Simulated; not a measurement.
# Quasiparticle gap of AlN (honeycomb bilayer)

Wanted: the fundamental gap of AlN (honeycomb bilayer) with a many-body correction, and what it costs.

Method: PBE, then G0W0 on it, plane waves, PAW.

## Step 1: Set-up

The cell holds 4 atoms: 2 Al and 2 N. Cell: a = 3.119 Å, b = 3.119 Å, c = 30.700 Å, α = 90.0°, β = 90.0°, γ = 120.0°. Regions: layer 1 (AlN-hc), 2 atoms (1 Al and 1 N); layer 2 (AlN-hc), 2 atoms (1 Al and 1 N). Vacuum lies along c.

The structure was relaxed with PBE-D3(BJ). The runs that relaxed it are not among those shown. The Coulomb interaction is cut off across the vacuum.

## Step 2: Bands along the symmetry lines

The cheap functional maps the bands first; the places of the edges decide which points the dearer methods must see.

This step: DFT, PBE, plane waves, PAW; PAW set soft_1.

input.yaml

```yaml
crystal:
  lattice:
    - [3.1188356373, 0.0, 0.0]
    - [-1.5594178186, 2.7009908921, 0.0]
    - [0.0, 0.0, 30.7]
  atoms:
    - { symbol: Al, position: [0.3333333333, 0.6666666667, 0.4390414855] }
    - { symbol: "N", position: [0.6666666667, 0.3333333333, 0.4386825391] }
    - { symbol: Al, position: [0.0, 0.0, 0.5609585145] }
    - { symbol: "N", position: [0.6666666667, 0.3333333333, 0.5613174609] }
  periodic: [true, true, false]
kpoints:
  mp_grid: { grid: [9, 9, 1] }
  band_path:
    path:
      - [0, 0, 0]
      - [0.5, 0, 0]
      - [0.3333333333333, 0.3333333333333, 0]
      - [0, 0, 0]
    npoints: 10
hamiltonian:
  xc: pbe
  pseudopotentials: { kind: paw, paw: { folder: soft_1 } }
scf:
  occupations: { method: fermi_dirac, width: 0.02 }
  n_extra_bands: 5
output:
  eigenvalues: true
  write_density: true
  write_potential: true
  elf: true
  volumetric_format: npy
```

On the command line:

```bash
> dft run input.yaml --threads 4 --pin off --max-ram 17510MiB --backend cpu --events-out ev --progress --plain --runs-dir out
```

Numbers of over 12 decimals in the logs are rounded to 6 here.

The log of the run:

```text
scf.n_extra_bands = 5 over 8 filled bands (N_el = 16.0): the run solves 13 bands
Engine: dft, aarch64-unknown-linux-gnu
Pseudopotentials: kind: paw
Pseudopotential: Al, paw, valence charge 3, recommended cutoff 420 eV (normal), soft_1/Al.paw
Pseudopotential: N, paw, valence charge 5, recommended cutoff 420 eV (normal), soft_1/N.paw
Functional definition: PBE
  parameter kappa = 0.804
  parameter beta = 0.066725
  exchange = pbe_x(kappa = kappa, mu = beta*pi^2/3)
  correlation = pbe_c(beta = beta)
Crystal: 4 atoms, lattice volume = 258.615 Å³
Basis set: ecut = 420 eV, 5011 PW (Γ)
Bands: 13, of which v1, the nominal top of the filled ones, is band 8 counted from 1 (7 counted from 0)
Symmetry: 12 space group operations
Space group: P-3m1 (ITA 164), of the structure as read, at distance tolerance 6.4e-5 Å
k-points: 12 of 81
Non-local potential: Al, projectors of the file, l = 0: 2, l = 1: 2, l = 2: 1
Non-local potential: N, projectors of the file, l = 0: 2, l = 1: 2, l = 2: 1
PAW form: soft (Blöchl's): semilocal exchange-correlation on the pseudo side does not see the compensation charge
PAW one-centre angular grid: Al, 110 points (default); XC on 64 Gauss nodes
PAW one-centre angular grid: N, 110 points (default); XC on 64 Gauss nodes
Initial density: superposition of atomic densities (neutral atoms: chi_scale 0, normalization atom)
Initial wavefunctions: pseudopotential atomic-orbital guess
Functional: x = pbe(κ = 0.804, μ = 0.219515), c = pbe(β = 0.066725)
SCF iter   1: F=—  HF=-1853.943594 eV  |F-HF|=—  |Δ(HF+E_count)|=         —  Δρ=8.38e-2  dr2=2.49e1  ethr=3.10e-3  ⟨swp⟩=12.2  Hψ=1683  notcnv=0
preconditioner: auto → none  [insulator: Δε(μ)=5.208 eV  Ē_g=14.079 eV  σ=0.020 eV  W_gap=1.00  n_scr=16 (ndim 8)  ℏωp=9.2 eV  f_vac=0.698  D(μ)=0.00/eV (n_scr^D=0)  ε∞_Penn≈1.4]
SCF iter   2: F=—  HF=-1848.300520 eV  |F-HF|=—  |Δ(HF+E_count)|=    5.64e0  Δρ=5.77e-2  dr2=6.62e0  ethr=3.10e-3  ⟨swp⟩=5.7  Hψ=659  notcnv=0  defer=12
SCF iter   3: F=—  HF=-1846.529909 eV  |F-HF|=—  |Δ(HF+E_count)|=    1.77e0  Δρ=1.29e-2  dr2=3.04e-1  ethr=3.10e-3  ⟨swp⟩=3.7  Hψ=479  notcnv=0  defer=12
SCF iter   4: F=—  HF=-1846.481456 eV  |F-HF|=—  |Δ(HF+E_count)|=   4.85e-2  Δρ=3.48e-3  dr2=7.69e-2  ethr=1.90e-3  ⟨swp⟩=4.9  Hψ=417  notcnv=0  defer=12
SCF iter   5: F=—  HF=-1846.462537 eV  |F-HF|=—  |Δ(HF+E_count)|=   1.89e-2  Δρ=1.73e-3  dr2=1.11e-2  ethr=4.81e-4  ⟨swp⟩=4.4  Hψ=315  notcnv=0  defer=13
SCF iter   6: F=—  HF=-1846.459786 eV  |F-HF|=—  |Δ(HF+E_count)|=   2.75e-3  Δρ=5.52e-4  dr2=1.12e-3  ethr=6.95e-5  ⟨swp⟩=4.0  Hψ=312  notcnv=0  defer=13
SCF iter   7: F=—  HF=-1846.459440 eV  |F-HF|=—  |Δ(HF+E_count)|=   3.47e-4  Δρ=5.63e-5  dr2=3.60e-5  ethr=7.02e-6  ⟨swp⟩=3.7  Hψ=307  notcnv=0  defer=13
SCF iter   8: F=—  HF=-1846.459433 eV  |F-HF|=—  |Δ(HF+E_count)|=   6.53e-6  Δρ=1.20e-5  dr2=2.79e-7  ethr=2.25e-7  ⟨swp⟩=3.3  Hψ=314  notcnv=0  defer=12
SCF iter   9: F=-1846.459433 eV  HF=-1846.459433 eV  |F-HF|=2.08e-10  |Δ(HF+E_count)|=   2.11e-7  Δρ=2.84e-6  dr2=2.73e-8  ethr=6.25e-10  ⟨swp⟩=15.0  Hψ=1210  notcnv=0
SCF 1 converged in 9 iterations: F = -1846.459433 eV  dr2 = 2.73e-8
  greatest PAW one-centre occupation: 0.792 electrons in one spin orbital (limit 2), on the N atom at site 3 (counted from 0), in its partial waves of l = 0
NSCF: frozen V_eff on 31 k-points
WARN: The output density's exchange-correlation potential varies sharply where the density is thin. Do not read a vacuum level from v_tot or v_xc, or from such a field of the output density. On a cell that repeats whose density bears no net charge and no dipole along the vacuum's axis use v_es (v_loc + v_h of the components); under efield.dipole_correction with no amplitude use v_es + v_field, which holds any externa [...]
SCF converged after 9 iterations
Free energy (F): -1846.459433 eV
Harris-Foulkes:  -1846.459433 eV  (|F-HF|=2.08e-10)
Internal energy: -1846.459433 eV  (E = F + TS)
E sigma→0 (E₀):  -1846.459433 eV
Fermi energy:    -4.009222 eV
--- Per-component energies (eV) ---
  E_band       = -161.840403
  E_kinetic    = 306.647451
  E_local      = -15592.413339  (includes V_loc(G=0)·N_el)
  E_nonlocal   = 90.395528
  E_hartree    = 7645.604514
  E_xc         = -194.833583
  E_vxc        = -209.351494  (∫ρ·V_xc dr)
  E_paw        = -1195.873589  (= ΣΔE_a)
  E_vpaw       = -48.319121  (= ΣTr[D̂ρ^β])
  E_aug_tail   = 0.001727  (compensation charges beyond the density's cutoff)
  E_ewald      = 7094.011858
  E_smearing   = -0.000000  (= −TS)
  E_closure    = 0.000000  (closes the sum)
  Σ components = -1846.459433   (vs F -1846.459433, Δ=0.00e0)
--- Band table (eV; the first three rows and the last of 12) ---
  k-point 0: bands = [... 4 lower, -6.1091, -6.1091, -6.0849, -6.0849, -2.8683, -1.4475 (-1.4476°), -0.2149 (-0.2328°), 0.1937, ... 1 higher]
  k-point 1: bands = [... 4 lower, -6.7730, -6.6716, -6.2073, -6.1800, -2.3882, -1.0991 (-1.0991°), -0.0088 (-0.0217°), 0.5036, ... 1 higher]
  k-point 2: bands = [... 4 lower, -7.4443, -6.5524, -6.4411, -6.4071, -1.4571, -0.3767 (-0.3767°), 0.3503 (0.3490°), 1.2996, ... 1 higher]
  k-point 11: bands = [... 4 lower, -8.9865, -8.9865, -5.6090, -5.1641, 0.3330, 0.3330, 2.2961, 2.2961, ... 1 higher]
  ° read free of the cell's end (the report's vacuum.weakly_bound_levels)
```

Run time: 2.1 s. Hardware: 4 threads of Arm Neoverse V1, shared host; peak memory 0.48 GiB.

This step gave:

| Item | Value |
| --- | --- |
| filled bands | 8 |
| gap | 2.296 eV |
| valence top at | K |
| conduction bottom at | Γ |
| least direct gap | 3.217 eV |
| cell height | 30.7 Å |
| thickness between outer atoms | 3.765 Å |
| ionisation potential (top face) | 5.164 eV |
| electron affinity (top face) | 2.868 eV |

The gap is indirect, with the least direct gap 0.92 eV higher.

Electronic bands along the path, in eV, zero at the top of the highest nominally filled band; v1 is the highest filled band, c1 the lowest empty one:

```
  point     v4     v3     v2     v1    c1    c2    c3    c4
      Γ  -0.94  -0.94  -0.92  -0.92  2.30  3.72  4.95  5.36
halfway  -2.12  -1.34  -1.31  -1.25  3.96  4.98  5.53  6.72
      M  -1.69  -1.64  -0.79  -0.25  4.22  5.55  5.96  6.35
halfway  -2.62  -2.53  -0.64  -0.14  4.57  6.10  6.52  7.18
      K  -3.82  -3.82  -0.44   0.00  5.50  5.50  7.46  7.46
halfway  -1.86  -1.78  -1.72  -1.04  4.41  5.33  5.56  7.16
      Γ  -0.94  -0.94  -0.92  -0.92  2.30  3.72  4.95  5.36
```

Electrostatic potential energy in the ca plane at fractional y = 0.333, with atoms of N within 0.2 Å of it. With pseudopotentials it is smooth inside the atoms' cores, unlike the true potential.

Ten even steps from '0' (-35 eV) to '9' (1 eV), each cell a mean:
```
99999999999999999999975789999998668999999999
99999999999999999999810179999994004999999999
99999999999999999999600059999982002899999999
99999999999999999999820279999995005999999999
99999999999999999999976789999998678999999999
99999999999999999999876688999987667899999999
99999999999999999998865678999987557899999999
99999999999999999999876789999987667899999999
```
Columns run along c (16.0 Å, from fractional 0.18 to 0.70 of the cell; values clipped at the 3rd and 97th percentile), rows up along a (3.1 Å). Atoms in or near the plane, at fractional coordinates: N at (0.44, 0.67), N at (0.56, 0.67).

Valence density in the ca plane at fractional y = 0.333, with atoms of N within 0.2 Å of it. It is the smooth field of the valence electrons, not physical close to the nuclei.

Values in e/Å³, 5 rows by 16 columns, each cell a mean:
```
0.0 0.0 0.0 0.0 0.0 0.0 0.0 0.6 1.3 0.1 0.1 1.0 0.9 0.1 0.0 0.0
0.0 0.0 0.0 0.0 0.0 0.0 0.0 1.3 2.6 0.2 0.1 2.0 1.9 0.1 0.0 0.0
0.0 0.0 0.0 0.0 0.0 0.0 0.0 0.6 1.3 0.1 0.1 1.0 1.0 0.1 0.0 0.0
0.0 0.0 0.0 0.0 0.0 0.0 0.0 0.2 0.3 0.1 0.0 0.2 0.2 0.0 0.0 0.0
0.0 0.0 0.0 0.0 0.0 0.0 0.0 0.2 0.2 0.1 0.0 0.2 0.2 0.0 0.0 0.0
```
Columns run along c (16.0 Å, from fractional 0.18 to 0.70 of the cell), rows up along a (3.1 Å). Atoms in or near the plane, at fractional coordinates: N at (0.44, 0.67), N at (0.56, 0.67).

## Step 3: The quasiparticle correction

G0W0 replaces the xc potential by the self-energy, built once from these orbitals. Only a window of levels is corrected, while the sums run over the empty bands that the input names. This step takes PAW set soft_1 files.

This step: G0W0 on PBE, plane waves, PAW; PAW set soft_1.

input.yaml, the sections that differ from step 2:

```yaml
kpoints:
  mp_grid: { grid: [6, 6, 1] }
scf:
  occupations: { method: fixed }
  convergence: { dr2_threshold: 1.0e-10 }
gw:
  n_empty_bands: 381
  ecut_chi: 75.0
  qp_bands: [v2, c2]
  qp_kpoints: band_edges
  screening: { model: contour_deformation }
# crystal, hamiltonian: as in step 2
# output: removed
```

The log of the run:

```text
[...]
Crystal: 4 atoms, lattice volume = 258.615 Å³
Basis set: ecut = 420 eV, 5011 PW (Γ)
Bands: 12, of which v1, the nominal top of the filled ones, is band 8 counted from 1 (7 counted from 0)
[... 1 set-up line as in the run before ...]
[...]
k-points: 7 of 36
[...]
SCF iter   1: F=—  HF=-1853.943401 eV  |F-HF|=—  |Δ(HF+E_count)|=         —  Δρ=8.40e-2  dr2=2.50e1  ethr=3.10e-3  ⟨swp⟩=7.3  Hψ=612  notcnv=0  defer=13
[...]
SCF iter  11: F=-1846.457887 eV  HF=-1846.457887 eV  |F-HF|=2.27e-13  |Δ(HF+E_count)|=  1.66e-10  Δρ=1.38e-7  dr2=2.67e-11  ethr=1.00e-12  ⟨swp⟩=10.9  Hψ=713  notcnv=0
SCF 1 converged in 11 iterations: F = -1846.457887 eV  dr2 = 2.67e-11
[...]
NSCF: frozen V_eff on 7 k-points
G₀W₀ screening: q 1/7
[... further progress lines ...]
SCF converged after 11 iterations
Free energy (F): -1846.457887 eV
[...]
Internal energy: -1846.457887 eV  (E = F + TS)
E sigma→0 (E₀):  -1846.457887 eV
Fermi energy:    -5.162273 eV
[...]
--- Band table (eV; the first three rows and the last of 7) ---
  k-point 0: bands = [... 4 lower, -6.1068, -6.1068, -6.0826, -6.0826, -2.8671, -1.4465 (-1.4465°), -0.2142, 0.1942]
  k-point 1: bands = [... 4 lower, -7.3275, -6.7836, -6.3125, -6.2821, -1.9432, -0.7590 (-0.7591°), 0.1953, 0.8535]
  k-point 2: bands = [... 4 lower, -6.7195, -6.6829, -6.6425, -5.9650, -0.5700, 0.1750, 0.3583, 2.0224]
  k-point 6: bands = [... 4 lower, -8.9845, -8.9845, -5.6072, -5.1623, 0.3341, 0.3341, 2.2974, 2.2974]
  ° read free of the cell's end (the report's vacuum.weakly_bound_levels)
--- G₀W₀: contour deformation, 6 samples at zero and on the imaginary axis and 2 off it, 36 q-points, 381 empty bands' worth ---
  eigenvalues of the whole cell's RPA ε∞ on this k-mesh (on a slab, of 1 + 4πα/V) = 1.1650, 1.7141, 1.7141; static W/v taken at q = 0 is 0.701841
  bands read: the sum over 389 bands ends inside a degenerate multiplet in 1 slot, whose members it reads at an even weight; the widest, k=0: bands 389 to 390 (counted from 1) at 1/2 each
  gw.qp_kpoints: band_edges: 5 of 7 stored k-points solved, in 1 pass; an edge of the gap read off the rows below is read off those points alone
    valence top: of the k-points left out ik 2 came nearest to being solved in a further pass, in band 8 (counted from 1, as in the quasiparticle table): it holds the edge there only if its correction is more favourable than any solved in that band by at least 0.788 eV; those differ by 0.073 eV
    conduction bottom: of the k-points left out ik 4 came nearest to being solved in a further pass, in band 9 (counted from 1, as in the quasiparticle table): it holds the edge there only if its correction is more favourable than any solved in that band by at least 2.108 eV; those differ by 0.092 eV
    ik  band        ε_KS         Σx   Σc(E_QP)       V_xc       Z   E_QP_lin       E_QP  E_QP is
     0     7     -6.0826   -22.1809     3.3310   -17.8450  0.7595    -7.1063    -7.0874  root
     0     8     -6.0826   -22.1809     3.3310   -17.8450  0.7595    -7.1063    -7.0874  root
     0     9     -2.8671    -5.5336    -2.6391    -8.9756  0.8287    -2.0564    -2.0642  root
     0    10     -1.4465    -4.8321    -2.3905    -8.1191  0.8368    -0.5381    -0.5499  root
     1     7     -6.3125   -22.0676     3.3686   -17.6525  0.7577    -7.3802    -7.3590  root
     1     8     -6.2821   -22.1201     3.3710   -17.7078  0.7579    -7.3443    -7.3234  root
     1     9     -1.9432    -5.6558    -2.6272    -9.1344  0.8232    -1.0821    -1.0918  root
     1    10     -0.7590    -4.2591    -2.2373    -7.3540  0.8392     0.1103     0.0985  root
     3     7     -5.9504   -18.7707     2.9129   -14.6744  0.7508    -7.1664    -7.1338  root
     3     8     -5.4159   -19.4938     2.8171   -15.6060  0.7555    -6.5096    -6.4866  root
     3     9     -0.9387    -3.9827    -3.1986    -7.9738  0.8199    -0.1370    -0.1463  root
     3    10      0.3866    -5.1808    -3.5038    -9.7433  0.8120     1.4651     1.4453  root
     5     7     -6.0105   -18.5335     2.8780   -14.4613  0.7512    -7.2383    -7.2047  root
     5     8     -5.4443   -19.3923     2.8049   -15.5099  0.7557    -6.5452    -6.5218  root
     5     9     -0.4342    -4.7442    -3.2631    -8.8915  0.8099     0.4626     0.4500  root
     5    10      0.9164    -4.2761    -3.2791    -8.5341  0.8038     1.9147     1.8952  root
     6     7     -5.6072   -19.2783     2.8754   -15.2868  0.7527    -6.7505    -6.7234  root
     6     8     -5.1623   -19.8367     2.7899   -16.0270  0.7565    -6.2020    -6.1821  root
     6     9      0.3341    -4.0192    -3.5453    -8.4335  0.8055     1.2168     1.2030  root
     6    10      0.3341    -4.0192    -3.5453    -8.4335  0.8055     1.2168     1.2030  root
```

Run time: 54 s. Hardware: 4 threads; peak memory 1.8 GiB.

Numbers from this step:

| Item | Value |
| --- | --- |
| bands summed | 389 |
| plane waves in the screening matrix | 379 |
| q-points in the mesh | 36 |
| G0W0 gap on the mesh | 4.118 eV |
| k of the valence top | 0.3333, 0.3333, 0 |
| k of the conduction bottom | 0, 0, 0 |
| starting gap on the mesh | 2.295 eV |
| Z at the valence top | 0.7565 |
| Z at the conduction bottom | 0.8287 |
| least direct G0W0 gap on the computed points | 5.023 eV |

The gap on the mesh goes from 2.30 eV to 4.12 eV, a correction of +1.82 eV. Between the two edge states, bare exchange in place of the xc potential would open the gap by 7.25 eV, and correlation takes back 5.43 eV.

Limits: finite bands, cutoff and mesh; coarse mesh for a sheet. v1 is the top filled band, c1 the lowest empty one. The levels before and after the correction (eV, zero at the valence-band top of each column):

```
           conduction bottom  valence top
Kohn-Sham               2.30         0.00
     G0W0               4.12         0.00
```

```
                           level  occupation  energy (eV)
Kohn-Sham                Γ v2-v1           2       -0.920
Kohn-Sham                   Γ c1           0        2.295
Kohn-Sham                   Γ c2           0        3.716
Kohn-Sham     (0.333 0.333 0) v2           2       -0.445
Kohn-Sham     (0.333 0.333 0) v1           2        0.000
Kohn-Sham  (0.333 0.333 0) c1-c2           0        5.496
     G0W0                Γ v2-v1           2       -0.905
     G0W0                   Γ c1           0        4.118
     G0W0                   Γ c2           0        5.632
     G0W0     (0.333 0.333 0) v2           2       -0.541
     G0W0     (0.333 0.333 0) v1           2        0.000
     G0W0  (0.333 0.333 0) c1-c2           0        7.385
```

How the two edges are built up, in eV (the quasiparticle level is the starting level plus Σx plus Σc less Vxc):

```
 run               edge  start      Σx     Σc     Vxc     Z     QP
G0W0        valence top  -5.16  -19.84   2.79  -16.03  0.76  -6.18
G0W0  conduction bottom  -2.87   -5.53  -2.64   -8.98  0.83  -2.06
```

## Step 4: What came out

| Item | Value |
| --- | --- |
| PBE gap | 2.30 eV, indirect |
| G0W0 gap on the mesh | 4.12 eV, from k = (0.333, 0.333, 0.000) to k = Γ |
| GW settings | 6×6×1 mesh, 381 empty bands, screening to 75 eV, PAW set soft_1 files |
| known limits | not at the basis limit; coarse mesh for a sheet |

In words: G0W0 changes the gap by +1.82 eV, from 2.30 eV to 4.12 eV on the mesh: the valence edge shifts by −1.02 eV and the conduction edge by +0.80 eV on the run's own scale; in a sheet such absolute shifts are far from their band limit. Z is 0.76 and 0.83 at the edges, as usual for well-defined quasiparticles. The GW step took 54 s, about 25 times the 2.1 s of the PBE step. The run is at finite bands, cutoff and mesh; with a second rung (162 bands and 41 eV gave 3.87 eV, 389 bands and 75 eV 4.12 eV), a line in one over the bands estimates the limit at 4.29 eV on this mesh. The mesh in the plane is coarse for a sheet; gap and any exciton binding can still move on denser ones.

[Paths, hosts, dates, memory and timing lines, banners, echoed tables and standing remarks are left out of the program output.]

[Logs are printed without paths, hosts, clocks, repeated set-up lines and the standing remarks that a program may print on its own settings, such as how far it seeks lower states.]

[Runs of the session that timed out or met a known fault of the program may be left out.]

[Cells called generated may have been cut or substituted from an entry of the Crystallography Open Database or the Materials Project.]

[Hosts, paths, dates, database ids (printed as entryN), source tags and the programs' standing remarks are cut or masked in the printed files.]
